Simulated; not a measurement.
Computed results, one entry a study.

```xyz
9
Lattice="5.020 0.000 0.000 1.255 2.174 0.000 0.000 0.000 25.142" Properties=species:S:1:pos:R:3 subject="Simulated STM of Co(0001)-(2x1)-As, fcc site" method="plane-wave DFT, LDA, built-in PAW; Tersoff-Hamann images (and 1 further level or step)" program="unnamed code" settings_of_one_run="cutoff 420 eV, 18×30×1 k-mesh, Fermi-Dirac occupations, smearing width 0.05 eV, collinear spin, surface Co(0001)-(2x1)-As, fcc site, biases (-0.05, -0.4, -1.2, 0.05, 0.4, 1.2) V, heights (3, 4.5) Å, PAW set soft 2, starting moments 1.7 1.7 1.7 1.7 1.7 1.7 1.7 1.7 0 μB" cost="4 runs, 59 min in all on 4 threads of Arm Neoverse V1, shared host (the runs of this entry)" notes="The run is spin-polarised, with a total moment of 11.93 μB a cell (absolute 12.87). The program’s warnings: moment headroom below auto and xc potential rough in thin density. Windows of 0.1 eV or less hold few states of the mesh, so their images are sensitive to sampling. The in-plane cell was held at the value typed in, not relaxed. Spin-orbit coupling is left out." work_function="4.87 eV" filled_states_sample_bias_minus_0p05_v_setpoint_the_mean_density_at_3_a="corrugation 0.58 Å, highest over As" filled_states_sample_bias_minus_0p05_v_setpoint_the_mean_density_at_4p5_a="corrugation 0.24 Å, highest over As" filled_states_sample_bias_minus_0p4_v_setpoint_the_mean_density_at_3_a="corrugation 0.62 Å, highest over As" filled_states_sample_bias_minus_0p4_v_setpoint_the_mean_density_at_4p5_a="corrugation 0.27 Å, highest over As" filled_states_sample_bias_minus_1p2_v_setpoint_the_mean_density_at_3_a="corrugation 0.63 Å, highest over As" filled_states_sample_bias_minus_1p2_v_setpoint_the_mean_density_at_4p5_a="corrugation 0.28 Å, highest over As" empty_states_sample_bias_plus_0p05_v_setpoint_the_mean_density_at_3_a="corrugation 0.55 Å, highest over As" empty_states_sample_bias_plus_0p05_v_setpoint_the_mean_density_at_4p5_a="corrugation 0.22 Å, highest over As" empty_states_sample_bias_plus_0p4_v_setpoint_the_mean_density_at_3_a="corrugation 0.46 Å, highest over As" empty_states_sample_bias_plus_0p4_v_setpoint_the_mean_density_at_4p5_a="corrugation 0.18 Å, highest over As" empty_states_sample_bias_plus_1p2_v_setpoint_the_mean_density_at_3_a="corrugation 0.42 Å, highest over As" empty_states_sample_bias_plus_1p2_v_setpoint_the_mean_density_at_4p5_a="corrugation 0.17 Å, highest over As"
Co    2.510    1.449    8.500
Co    5.020    1.449    8.500
Co    0.000    0.000   10.536
Co    2.510    0.000   10.536
Co    2.513    1.448   12.476
Co    5.020    1.449   12.428
Co   -0.041    0.024   14.341
Co    2.524   -0.008   14.366
As    1.273    0.714   16.156
```

[Logs are printed without paths, hosts, clocks, repeated set-up lines and the standing remarks that a program may print on its own settings, such as how far it seeks lower states.]

[Hosts, paths, dates, database ids (printed as entryN), source tags and the programs' standing remarks are cut or masked in the printed files.]
